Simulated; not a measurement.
# 2H-MoTe2 3 layers, 2H (AA'): dipole of the cell against applied field, fitted and tested on a withheld row

System: 2H-MoTe2 3 layers, 2H (AA'), 6 Te and 3 Mo in the cell. Cell as run: a = 3.499, b = 3.499, c = 35.335 Å, angles 90.0, 90.0, 120.0°, 9 atoms. From the study “3-layer 2H-MoTe2 (2H stacking) in a perpendicular field”.

Method: plane-wave DFT, PBE-D3(BJ), built-in PAW; response to a field along the normal, atoms held. The program's warnings: xc potential rough in thin density. Semilocal functionals give gaps that are too small, and excitons are not included. Spin-orbit coupling is left out, which matters for the bands of elements this heavy.

The table, with one value held back:

```
applied field (V/Å)  dipole of the cell (e·Å)
               -0.1                   -0.1111
                  0                    0.0000
                0.1                         ?
                0.2                    0.2223
                0.3                    0.3335
```

Q: Fit the rows given and predict the dipole of the cell at applied field = 0.1 V/Å.

**Law.** In a weak field the induced dipole is proportional to the field, so the points should lie on a straight line whose intercept is the permanent dipole. In symbols, p = c0 + c1 F, with dipole of the cell in e·Å.

**Fit.** Least squares on 4 rows: the means are 0.1 for F and 0.111175 for the value; the sums about the means are Sxx = 0.1 and Sxy = 0.11115. So c1 = Sxy/Sxx = 1.1115 and c0 = 0.111175 − c1 × 0.1 = 2.5000e-5.

```
applied field (V/Å)  computed       fit  computed − fit
               -0.1   -0.1111  -0.11113         0.00002
                  0    0.0000   0.00003        -0.00003
                0.2    0.2223   0.22232        -0.00002
                0.3    0.3335   0.33347         0.00003
```

The slope, 1.11 e Å²/V, is the response of the cell; times 14.40 eV Å it is a polarisability volume α of 16 Å³. Over the cell's area of 10.6 Å², 4πα/A = 19 Å, which in a slab model is d (1 − 1/ε).

**Prediction.** At applied field = 0.1 V/Å the law predicts 0.11117 e·Å. The computed value is 0.1111 e·Å, within one unit of its last digit of the prediction. The row lies between fitted rows, so this is an interpolation. The miss is of the size of the rounding of the printed values.

Wall times in the study that this comes from, which may hold more runs than are used here (PBE-D3(BJ), Te2Mo, 9 atoms, k-mesh 18×18×1, cutoff 420 eV), all on 4 threads of Intel Xeon at 2.50GHz (Skylake/Cascade Lake), shared host:

| run | runs | wall time |
| --- | --- | --- |
| SCF, bands and DOS | 1 | 2.1 min |
| SCF and bands | 4 | 2.1 to 2.3 min each |

[Logs are printed without paths, hosts, clocks, repeated set-up lines and the standing remarks that a program may print on its own settings, such as how far it seeks lower states.]

[Hosts, paths, dates, database ids (printed as entryN), source tags and the programs' standing remarks are cut or masked in the printed files.]

[Maps of the electrostatic potential energy from the program leave out the sawtooth potential of an applied field or a dipole correction, so their vacuum need not be flat; planar profiles and work functions include it.]
